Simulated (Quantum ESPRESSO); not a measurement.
# CrO2: valence-band photoemission, part 4 of 22

Aim: the valence spectrum of CrO2 from He I to hard X-rays, and which orbitals make each feature.

Quantum ESPRESSO 7.5; DFT, LDA, plane waves, ultrasoft GBRV pseudopotentials, scalar-relativistic (the session's first sound run).

So far: The starting structure; The base run: self-consistent run; The base run: levels for the DOS; Projected DOS and spectra.

### 4. Projected DOS and spectra (continued)

The intensity has structure finer than the step of the table below, so its rows give means over 1 eV, whole bins alone (the curve runs from -21.3 to 1.47 eV). Peaks (eV: height): Cr L-alpha -5.9: 41.0, -0.5: 99.4; O K -6.1: 87.4, -3.9: 100.0; O K, E along x -6.2: 87.4, -4.0: 94.6; O K, E along y -6.2: 87.4, -4.0: 94.6; O K, E along z -3.7: 114.

Shapes are the site's partial DOS without matrix elements, which overweights lines from ligand s bands. The intensity by emission energy less the core level's binding energy, zero at the Fermi level; means over each step; values in % of the unpolarised maximum:

```csv
emission energy less the core level's binding energy (eV),Cr L-alpha,O K,"O K, E along x","O K, E along y","O K, E along z"
-20,0.646,0.209,0.218,0.218,0.192
-19,1.93,0.430,0.459,0.459,0.370
-18,5.25,0.686,0.752,0.752,0.553
-17,3.11,0.448,0.495,0.495,0.355
-16,0.910,0.298,0.306,0.306,0.280
-15,0.494,0.312,0.314,0.314,0.309
-14,0.394,0.370,0.370,0.370,0.371
-13,0.392,0.465,0.464,0.464,0.466
-12,0.451,0.614,0.614,0.614,0.612
-11,0.582,0.860,0.865,0.865,0.848
-10,0.848,1.32,1.34,1.34,1.27
-9,1.48,2.39,2.50,2.50,2.17
-8,4.26,7.26,8.36,8.36,5.05
-7,19.8,41.1,46.0,46.0,31.2
-6,39.2,81.4,77.9,77.9,88.4
-5,34.9,75.1,61.3,61.3,103
-4,30.7,95.0,88.9,88.9,107
-3,28.9,83.7,82.6,82.6,85.8
-2,20.2,66.1,78.6,78.6,41.0
-1,63.4,23.2,28.4,28.4,12.8
0,44.2,11.5,11.4,11.4,10.9
```

Sums over each group's atoms; left-over states aren't shared out by site. Site centres, by row:

```csv
group,element,shell,occupied states,centre of occupied part (eV),centre up to the window's top (eV)
Cr1,Cr,4s,0.9618,-13.02,-0.6218
Cr1,Cr,3d,8.253,-3.744,-0.2122
O3,O,2s,7.174,-17.58,-15.85
O3,O,2p,19.29,-4.192,-2.939
```

Window up to 12.0 eV. Shell moments, by row:

```csv
element,shell,occupied states an atom,centre of occupied part (eV),rms width of occupied part (eV),centre up to the window's top (eV),rms width up to the window's top (eV)
Cr,4s,0.4809,-13.02,6.57,-0.6218,12.3
Cr,4p*,0.1408,-6.345,5.486,9.011,5.652
Cr,3d,4.127,-3.744,3.738,-0.2122,3.974
O,2s,1.793,-17.58,2.254,-15.85,6.528
O,2p,4.824,-4.192,1.866,-2.939,3.342
```

Shapes are the site's partial DOS without matrix elements, which overweights lines from ligand s bands. Emission peaks, by row:

```csv
line,energy (eV),height (%)
Cr L-alpha,-17.75,6.188
Cr L-alpha,-5.952,41.02
Cr L-alpha,-0.5521,100
O K,-6.152,87.46
O K,-3.952,100
O K,-2.152,78.15
O K,-0.6021,21.99
"O K, E along x",-6.202,87.54
"O K, E along x",-4.002,94.73
"O K, E along x",-2.102,92.21
"O K, E along y",-6.202,87.54
"O K, E along y",-4.002,94.73
"O K, E along y",-2.102,92.21
"O K, E along z",-5.052,106.7
"O K, E along z",-3.752,113.7
"O K, E along z",-0.3521,19.86
```

The broadened DOS, unweighted empty DOS by E, zero at the Fermi level; read off at these points:

```csv
E (eV),"broadened DOS, unweighted empty DOS (states/eV/cell)"
-0.50,0.0202
0.00,0.798
0.50,3.29
1.00,4.03
1.50,4.41
1.77,4.98
2.00,4.35
2.50,2.44
3.00,2.74
3.27,3.24
3.50,3.04
4.00,2.95
4.50,2.19
5.00,1.36
5.50,0.380
6.00,0.0349
6.50,2.8e-4
7.00,0.00375
7.50,0.0605
8.00,0.149
8.50,0.242
9.00,0.370
9.50,0.488
10.00,0.721
10.50,1.19
11.00,2.08
11.07,2.12
```

Recipe: projected DOS times atomic cross section and asymmetry factor (linear light, 30° from the polarisation), occupied states only, Fermi edge at 300 K, a Lorentzian width of 0.2 eV growing by 0.05 eV per eV of binding energy, and a resolution of 0.3 eV. Curves are cut 10 eV under the photon energy, above any shell that the free atom's threshold puts out of reach, or at the lower edge of the window: 11.2 eV at 21.2 eV, 21.4 eV at 60 eV, 21.4 eV at 1486.7 eV and 21.4 eV at 5950 eV. A star in tables and legends marks shells that hold the states left over by the projection (0.4 % of the filled ones), a stand-in for orbitals that the files don't project on. Matrix elements of the solid and inelastic losses aren't modelled, nor non-dipole terms, which matter above 3 keV.

Share of each shell in the spectrum's area (%), by photon energy:

```csv
shell,21.2 eV,60 eV,1486.7 eV,5950 eV
Cr 4s,0.1,0.1,2.3,6.3
Cr 3d,16.8,25.6,11.2,1.9
O 2s,0.0,12.3,78.1,89.7
O 2p,83.1,62.0,8.3,2.0
```

At the Fermi level the DOS is 1.79 states/eV a cell, and on the broadened curves Cr 3d holds 67 % of the total there.

### 5. The base run: bands

The bands are solved at chosen points on the fixed potential.

Input file bands.in:

```
&control
  calculation = 'bands'
  prefix = 'pes'
  outdir = './tmp'
  pseudo_dir = './pp'
  verbosity = 'high'
/
&system
  ibrav = 0
  nat = 6
  ntyp = 2
  ecutwfc = 40.0
  ecutrho = 200.0
  occupations = 'smearing'
  nbnd = 44
  smearing = 'fd'
  degauss = 0.00147
  nspin = 2
  starting_magnetization(1) = 0.214
/
&electrons
  conv_thr = 3.6e-08
  mixing_beta = 0.3
  electron_maxstep = 120
  diago_full_acc = .true.
/
ATOMIC_SPECIES
Cr 51.9961 cr_lda_v1.5.uspp.F.UPF
O 15.9990 o_lda_v1.2.uspp.F.UPF
CELL_PARAMETERS angstrom
 4.421000000 0.000000000 0.000000000
 0.000000000 4.421000000 0.000000000
 0.000000000 0.000000000 2.917000000
ATOMIC_POSITIONS crystal
Cr 0.500000000 0.500000000 0.500000000
Cr 0.000000000 0.000000000 0.000000000
O 0.801000000 0.199000000 0.500000000
O 0.699000000 0.699000000 0.000000000
O 0.199000000 0.801000000 0.500000000
O 0.301000000 0.301000000 0.000000000
K_POINTS crystal
93
 0.00000000 0.00000000 0.00000000 1
 0.00000000 0.05000000 0.00000000 1
 0.00000000 0.10000000 0.00000000 1
 0.00000000 0.15000000 0.00000000 1
 0.00000000 0.20000000 0.00000000 1
 0.00000000 0.25000000 0.00000000 1
 ! [... 85 more points ...]
 0.50000000 0.50000000 0.45000000 1
 0.50000000 0.50000000 0.50000000 1
```

Run with:

```sh
$ OMP_NUM_THREADS=1 mpirun -n 4 pw.x -nk 4 -in bands.in > bands.out
```

Log:

```text
[banner, memory and clock lines left out]
Program PWSCF v.7.5 starts

          URL

     Atomic positions and unit cell read from directory:
     ./tmp/pes.save/

     Message from routine setup:
     using ibrav=0 with symmetry is DISCOURAGED, use correct ibrav instead

     G-vector sticks info

     bravais-lattice index     =            0
     lattice parameter (alat)  =       8.3545  a.u.
     unit-cell volume          =     384.7460 (a.u.)^3
     number of atoms/cell      =            6
     number of atomic types    =            2
     number of electrons       =        52.00
     number of Kohn-Sham states=           44
     kinetic-energy cutoff     =      40.0000  Ry
     charge density cutoff     =     200.0000  Ry
     Exchange-correlation= SLA  PZ   NOGX NOGC
                           (   1   1   0   0   0   0   0)

     celldm(1)=   8.354479  celldm(2)=   0.000000  celldm(3)=   0.000000
     celldm(4)=   0.000000  celldm(5)=   0.000000  celldm(6)=   0.000000

     crystal axes: (cart. coord. in units of alat)
               a(1) = (   1.000000   0.000000   0.000000 )
               a(2) = (   0.000000   1.000000   0.000000 )
               a(3) = (   0.000000   0.000000   0.659805 )

     reciprocal axes: (cart. coord. in units 2 pi/alat)
               b(1) = (  1.000000  0.000000  0.000000 )
               b(2) = (  0.000000  1.000000  0.000000 )
               b(3) = (  0.000000  0.000000  1.515598 )

     PseudoPot. # 1 for Cr read from file:
     ./pp/cr_lda_v1.5.uspp.F.UPF
     Pseudo is Ultrasoft + core correction, Zval = 14.0
     Generated by new atomic code, or converted to UPF format
     Using radial grid of  857 points,  6 beta functions with:
                l(1) =   0
                l(2) =   0
                l(3) =   1
                l(4) =   1
                l(5) =   2
                l(6) =   2
     Q(r) pseudized with  8 coefficients,  rinner =    0.950   0.950   0.950
                                                       0.950   0.950

     PseudoPot. # 2 for O  read from file:
     ./pp/o_lda_v1.2.uspp.F.UPF
     Pseudo is Ultrasoft + core correction, Zval =  6.0
     Generated by new atomic code, or converted to UPF format
     Using radial grid of  737 points,  5 beta functions with:
                l(1) =   0
                l(2) =   0
                l(3) =   1
                l(4) =   1
                l(5) =   2
     Q(r) pseudized with  8 coefficients,  rinner =    0.900   0.900   0.900
                                                       0.900   0.900

     atomic species   valence    mass     pseudopotential
     Cr               14.00    51.99610     Cr( 1.00)
     O                 6.00    15.99900     O ( 1.00)

     Starting magnetic structure
     atomic species   magnetization
     Cr              0.214
     O               0.000

     16 Sym. Ops., with inversion, found ( 8 have fractional translation)

                                    s                        frac. trans.

      isym =  1     identity

 cryst.   s( 1) = (     1          0          0      )
                  (     0          1          0      )
                  (     0          0          1      )

 cart.    s( 1) = (  1.0000000  0.0000000  0.0000000 )
                  (  0.0000000  1.0000000  0.0000000 )
                  (  0.0000000  0.0000000  1.0000000 )

      isym =  2     180 deg rotation - cart. axis [0,0,1]

 cryst.   s( 2) = (    -1          0          0      )
                  (     0         -1          0      )
                  (     0          0          1      )

 cart.    s( 2) = ( -1.0000000  0.0000000  0.0000000 )
                  (  0.0000000 -1.0000000  0.0000000 )
                  (  0.0000000  0.0000000  1.0000000 )

      isym =  3     180 deg rotation - cart. axis [0,1,0]

 cryst.   s( 3) = (    -1          0          0      )    f =(  0.5000000 )
                  (     0          1          0      )       (  0.5000000 )
                  (     0          0         -1      )       (  0.5000000 )

 cart.    s( 3) = ( -1.0000000  0.0000000  0.0000000 )    f =(  0.5000000 )
                  (  0.0000000  1.0000000  0.0000000 )       (  0.5000000 )
                  (  0.0000000  0.0000000 -1.0000000 )       (  0.3299027 )

      isym =  4     180 deg rotation - cart. axis [1,0,0]

 cryst.   s( 4) = (     1          0          0      )    f =(  0.5000000 )
                  (     0         -1          0      )       (  0.5000000 )
                  (     0          0         -1      )       (  0.5000000 )

 cart.    s( 4) = (  1.0000000  0.0000000  0.0000000 )    f =(  0.5000000 )
                  (  0.0000000 -1.0000000  0.0000000 )       (  0.5000000 )
                  (  0.0000000  0.0000000 -1.0000000 )       (  0.3299027 )

      isym =  5     180 deg rotation - cart. axis [1,1,0]

 cryst.   s( 5) = (     0          1          0      )
                  (     1          0          0      )
                  (     0          0         -1      )

 cart.    s( 5) = (  0.0000000  1.0000000  0.0000000 )
                  (  1.0000000  0.0000000  0.0000000 )
                  (  0.0000000  0.0000000 -1.0000000 )

      isym =  6     180 deg rotation - cart. axis [1,-1,0]

 cryst.   s( 6) = (     0         -1          0      )
                  (    -1          0          0      )
                  (     0          0         -1      )

 cart.    s( 6) = (  0.0000000 -1.0000000  0.0000000 )
                  ( -1.0000000  0.0000000  0.0000000 )
                  (  0.0000000  0.0000000 -1.0000000 )

      isym =  7      90 deg rotation - cart. axis [0,0,-1]

 cryst.   s( 7) = (     0         -1          0      )    f =(  0.5000000 )
                  (     1          0          0      )       (  0.5000000 )
                  (     0          0          1      )       (  0.5000000 )

 cart.    s( 7) = (  0.0000000  1.0000000  0.0000000 )    f =(  0.5000000 )
                  ( -1.0000000  0.0000000  0.0000000 )       (  0.5000000 )
                  (  0.0000000  0.0000000  1.0000000 )       (  0.3299027 )

      isym =  8      90 deg rotation - cart. axis [0,0,1]

 cryst.   s( 8) = (     0          1          0      )    f =(  0.5000000 )
                  (    -1          0          0      )       (  0.5000000 )
                  (     0          0          1      )       (  0.5000000 )

 cart.    s( 8) = (  0.0000000 -1.0000000  0.0000000 )    f =(  0.5000000 )
                  (  1.0000000  0.0000000  0.0000000 )       (  0.5000000 )
                  (  0.0000000  0.0000000  1.0000000 )       (  0.3299027 )

      isym =  9     inversion

 cryst.   s( 9) = (    -1          0          0      )
[...]
k(   88) = (   0.5000000   0.5000000   0.2500000), wk =   0.0107527
        k(   89) = (   0.5000000   0.5000000   0.3000000), wk =   0.0107527
        k(   90) = (   0.5000000   0.5000000   0.3500000), wk =   0.0107527
        k(   91) = (   0.5000000   0.5000000   0.4000000), wk =   0.0107527
        k(   92) = (   0.5000000   0.5000000   0.4500000), wk =   0.0107527
        k(   93) = (   0.5000000   0.5000000   0.5000000), wk =   0.0107527

     Dense  grid:    18381 G-vectors     FFT dimensions: (  40,  40,  30)

     Smooth grid:    13155 G-vectors     FFT dimensions: (  36,  36,  24)

     Dynamical RAM for                 wfc:       1.10 MB

     Dynamical RAM for     wfc (w. buffer):       1.10 MB

     Dynamical RAM for           str. fact:       0.56 MB

     Dynamical RAM for           local pot:       0.00 MB

     Dynamical RAM for          nlocal pot:       2.21 MB

     Dynamical RAM for                qrad:       2.27 MB

     Dynamical RAM for          rho,v,vnew:       3.88 MB

     Dynamical RAM for           G-vectors:       1.15 MB

     Dynamical RAM for          h,s,v(r/c):       0.35 MB

     Dynamical RAM for          <psi|beta>:       0.06 MB

     Dynamical RAM for                 psi:       2.21 MB

     Dynamical RAM for                hpsi:       2.21 MB

     Dynamical RAM for                spsi:       2.21 MB

     Dynamical RAM for      wfcinit/wfcrot:       2.25 MB

     Dynamical RAM for           addusdens:      13.81 MB

     Check: negative core charge=   -0.000010
     Generating pointlists ...
     new r_m :   0.1756 (alat units)  1.4670 (a.u.) for type    1
     new r_m :   0.1756 (alat units)  1.4670 (a.u.) for type    2

     The potential is recalculated from file :
     ./tmp/pes.save/charge-density

     negative rho (up, down):  0.000E+00 4.884E-03
     Starting wfcs are   36 randomized atomic wfcs +    8 random wfcs

     Band Structure Calculation
     Davidson diagonalization with overlap

     Computing kpt #:     1  of    47 on this pool

     Computing kpt #:     2  of    47 on this pool

     Computing kpt #:     3  of    47 on this pool

     Computing kpt #:     4  of    47 on this pool

     Computing kpt #:     5  of    47 on this pool

     Computing kpt #:     6  of    47 on this pool

     Computing kpt #:     7  of    47 on this pool

     Computing kpt #:     8  of    47 on this pool

     Computing kpt #:     9  of    47 on this pool

     Computing kpt #:    10  of    47 on this pool

     Computing kpt #:    11  of    47 on this pool

     Computing kpt #:    12  of    47 on this pool

     Computing kpt #:    13  of    47 on this pool

     Computing kpt #:    14  of    47 on this pool

     Computing kpt #:    15  of    47 on this pool

     Computing kpt #:    16  of    47 on this pool

[...]
Computing kpt #:    40  of    47 on this pool

     Computing kpt #:    41  of    47 on this pool

     Computing kpt #:    42  of    47 on this pool

     Computing kpt #:    43  of    47 on this pool

     Computing kpt #:    44  of    47 on this pool

     Computing kpt #:    45  of    47 on this pool

     Computing kpt #:    46  of    47 on this pool

     Computing kpt #:    47  of    47 on this pool

     ethr =  6.92E-11,  avg # of iterations = 24.5

     End of band structure calculation

 ------ SPIN UP ------------

          k = 0.0000 0.0000 0.0000 (  1663 PWs)   bands (ev):

   -62.3811 -62.3754 -34.1236 -34.1236 -33.9910 -33.9910 -33.9200 -33.9036
    -9.1649  -7.3517  -6.9065  -6.9065   2.6789   3.3524   3.7884   5.0035
     5.0035   6.4439   6.4439   6.8864   8.7010   8.9839   9.1128   9.1128
     9.2213   9.3902   9.4012   9.4012   9.7308  11.5612  11.6988  14.0053
    14.0053  15.1283  17.7563  20.9600  20.9600  23.9305  24.6583  25.2733
    27.5971  29.0998  29.0998  29.1660

          k = 0.0000 0.0500 0.0000 (  1647 PWs)   bands (ev):

   -62.3811 -62.3754 -34.1235 -34.1235 -33.9912 -33.9912 -33.9199 -33.9037
    -9.1546  -7.3568  -6.9164  -6.9083   2.7002   3.3629   3.8064   5.0050
     5.0065   6.4163   6.4324   6.8827   8.6366   8.8896   9.0341   9.0604
     9.3457   9.4178   9.4580   9.4606   9.7310  11.5959  11.6884  13.9953
    13.9989  15.1140  17.7920  20.9649  20.9778  23.9266  24.6536  25.2835
    27.5856  29.0813  29.1189  29.1900

          k = 0.0000 0.1000 0.0000 (  1637 PWs)   bands (ev):

   -62.3810 -62.3755 -34.1232 -34.1232 -33.9916 -33.9915 -33.9196 -33.9040
    -9.1238  -7.3739  -6.9437  -6.9136   2.7623   3.3940   3.8609   5.0092
     5.0152   6.3377   6.3971   6.8728   8.4860   8.6455   8.8938   9.1030
     9.4617   9.4659   9.5692   9.5956   9.7496  11.6493  11.7054  13.9666
    13.9801  15.0708  17.8965  20.9764  21.0314  23.9118  24.6429  25.3128
    27.5500  29.0293  29.1680  29.2608

          k = 0.0000 0.1500 0.0000 (  1637 PWs)   bands (ev):

   -62.3808 -62.3757 -34.1227 -34.1227 -33.9922 -33.9921 -33.9191 -33.9045
[...]
27.4967  28.9545  29.2199  29.3768

          k = 0.0000 0.2000 0.0000 (  1643 PWs)   bands (ev):

[...]
27.4339  28.8736  29.2225  29.5363

          k = 0.0000 0.2500 0.0000 (  1637 PWs)   bands (ev):

[...]
27.3716  28.8073  29.1084  29.7375

          k = 0.0000 0.3000 0.0000 (  1651 PWs)   bands (ev):

[...]
27.3190  28.7782  28.8469  29.9774

          k = 0.0000 0.3500 0.0000 (  1655 PWs)   bands (ev):

[...]
27.2882  28.4841  28.8075  30.2523

          k = 0.0000 0.4000 0.0000 (  1655 PWs)   bands (ev):

[...]
27.2936  28.0995  28.9117  30.1344

          k = 0.0000 0.4500 0.0000 (  1656 PWs)   bands (ev):

[...]
27.3577  27.7598  29.0988  29.7181

          k = 0.0000 0.5000 0.0000 (  1660 PWs)   bands (ev):

[...]
27.5079  27.5079  29.3695  29.3695

          k = 0.0500 0.5000 0.0000 (  1650 PWs)   bands (ev):

[...]
27.5034  27.5034  29.4062  29.4062

          k = 0.1000 0.5000 0.0000 (  1658 PWs)   bands (ev):

[...]
27.4895  27.4895  29.5053  29.5053

          k = 0.1500 0.5000 0.0000 (  1648 PWs)   bands (ev):

[...]
27.4685  27.4685  29.6368  29.6368

          k = 0.2000 0.5000 0.0000 (  1654 PWs)   bands (ev):

[...]
27.4443  27.4443  29.7575  29.7575

          k = 0.2500 0.5000 0.0000 (  1658 PWs)   bands (ev):

[...]
27.4234  27.4234  29.8179  29.8179

[...]
26.5523  26.5523  26.7128  26.7128

          k = 0.0000 0.3500 0.7578 (  1642 PWs)   bands (ev):

[...]
26.5575  26.5575  26.6364  26.6364

          k = 0.0000 0.4000 0.7578 (  1632 PWs)   bands (ev):

[...]
26.4908  26.4908  26.6963  26.6963

          k = 0.0000 0.4500 0.7578 (  1628 PWs)   bands (ev):

[...]
26.4515  26.4515  26.8038  26.8038

          k = 0.0000 0.5000 0.7578 (  1628 PWs)   bands (ev):

[...]
26.4415  26.4415  26.8822  26.8822

          k = 0.0500 0.5000 0.7578 (  1632 PWs)   bands (ev):

[...]
26.4703  26.4703  26.7172  26.7172

          k = 0.1000 0.5000 0.7578 (  1624 PWs)   bands (ev):

[...]
26.3138  26.3138  26.7443  26.7443

          k = 0.1500 0.5000 0.7578 (  1624 PWs)   bands (ev):

[...]
-7.4881  -7.4881  -7.1781  -7.1781   3.6006   3.6006   4.4951   4.4951
     5.3593   5.3593   6.3070   6.3070   7.1453   7.1453   8.4606   8.4606
     9.2501   9.2501   9.9676   9.9676  11.3223  11.3223  12.1164  12.1164
    14.4979  14.4979  22.0780  22.0780  23.6884  23.6884  25.9121  25.9121
    26.1008  26.1008  26.9617  26.9617

          k = 0.2000 0.5000 0.7578 (  1628 PWs)   bands (ev):

   -62.3642 -62.3642 -34.1129 -34.1129 -34.0720 -34.0720 -33.9673 -33.9673
    -7.4726  -7.4726  -7.1900  -7.1900   3.6120   3.6120   4.4035   4.4035
     5.3358   5.3358   6.2418   6.2418   7.2701   7.2701   8.4919   8.4919
     9.3693   9.3693   9.9696   9.9696  11.2438  11.2438  12.2258  12.2258
[... further rows ...]
```

Run time: 35 s. Hardware: 4 MPI ranks of Arm Neoverse V1, shared host; 2.3 min of CPU time.

The electronic bands at the labelled points (eV, zero at the Fermi level; # counts the bands kept):

```csv
point,up #15,up #16,up #17,up #18,down #13,down #14,down #15,down #16
Γ,-1.10,-1.10,-0.77,1.06,0.54,0.63,0.82,0.88
halfway,-0.71,-0.46,-0.42,0.93,0.83,1.07,1.14,1.15
X,-0.25,-0.25,0.31,0.31,1.18,1.18,1.52,1.52
halfway,-0.63,-0.63,0.64,0.64,0.93,0.93,1.20,1.20
M,-1.08,-1.08,0.86,0.86,0.57,0.57,0.91,0.91
halfway,-0.68,-0.21,0.12,0.92,0.61,0.89,1.22,1.46
Γ,-1.10,-1.10,-0.77,1.06,0.54,0.63,0.82,0.88
halfway,-0.51,0.21,0.21,0.85,0.66,1.17,1.46,1.64
Z,0.00,0.00,0.74,0.74,1.46,1.46,1.74,1.74
halfway,-0.49,-0.49,0.84,0.84,0.97,0.97,1.75,1.75
R,-0.54,-0.54,0.92,0.92,0.37,0.37,1.76,1.76
halfway,-0.53,-0.53,0.64,0.64,0.64,0.64,1.77,1.77
A,-0.25,-0.25,0.02,0.02,1.09,1.09,1.65,1.65
halfway,-0.54,-0.14,0.28,0.98,0.63,1.28,1.70,1.76
Z,0.00,0.00,0.74,0.74,1.46,1.46,1.74,1.74
jump to X,-0.25,-0.25,0.31,0.31,1.18,1.18,1.52,1.52
halfway,-0.06,-0.06,0.46,0.46,0.98,0.98,1.78,1.78
R,-0.54,-0.54,0.92,0.92,0.37,0.37,1.76,1.76
jump to M,-1.08,-1.08,0.86,0.86,0.57,0.57,0.91,0.91
halfway,-0.40,-0.40,0.38,0.38,1.31,1.31,1.31,1.31
A,-0.25,-0.25,0.02,0.02,1.09,1.09,1.65,1.65
```

Of the bands kept, 3 cross the Fermi level on this path, both spins counted.

(Part 4 of 22 ends here.)

[Logs are printed without paths, hosts, clocks, repeated set-up lines and the standing remarks that a program may print on its own settings, such as how far it seeks lower states.]

[Hosts, paths, dates, database ids (printed as entryN), source tags and the programs' standing remarks are cut or masked in the printed files.]

[Maps of the electrostatic potential energy from the unnamed code leave out the sawtooth potential of an applied field or a dipole correction, so their vacuum need not be flat; work functions include it.]

[Peak lists hold at most the 14 tallest peaks of each spectrum; further lines can be left out.]
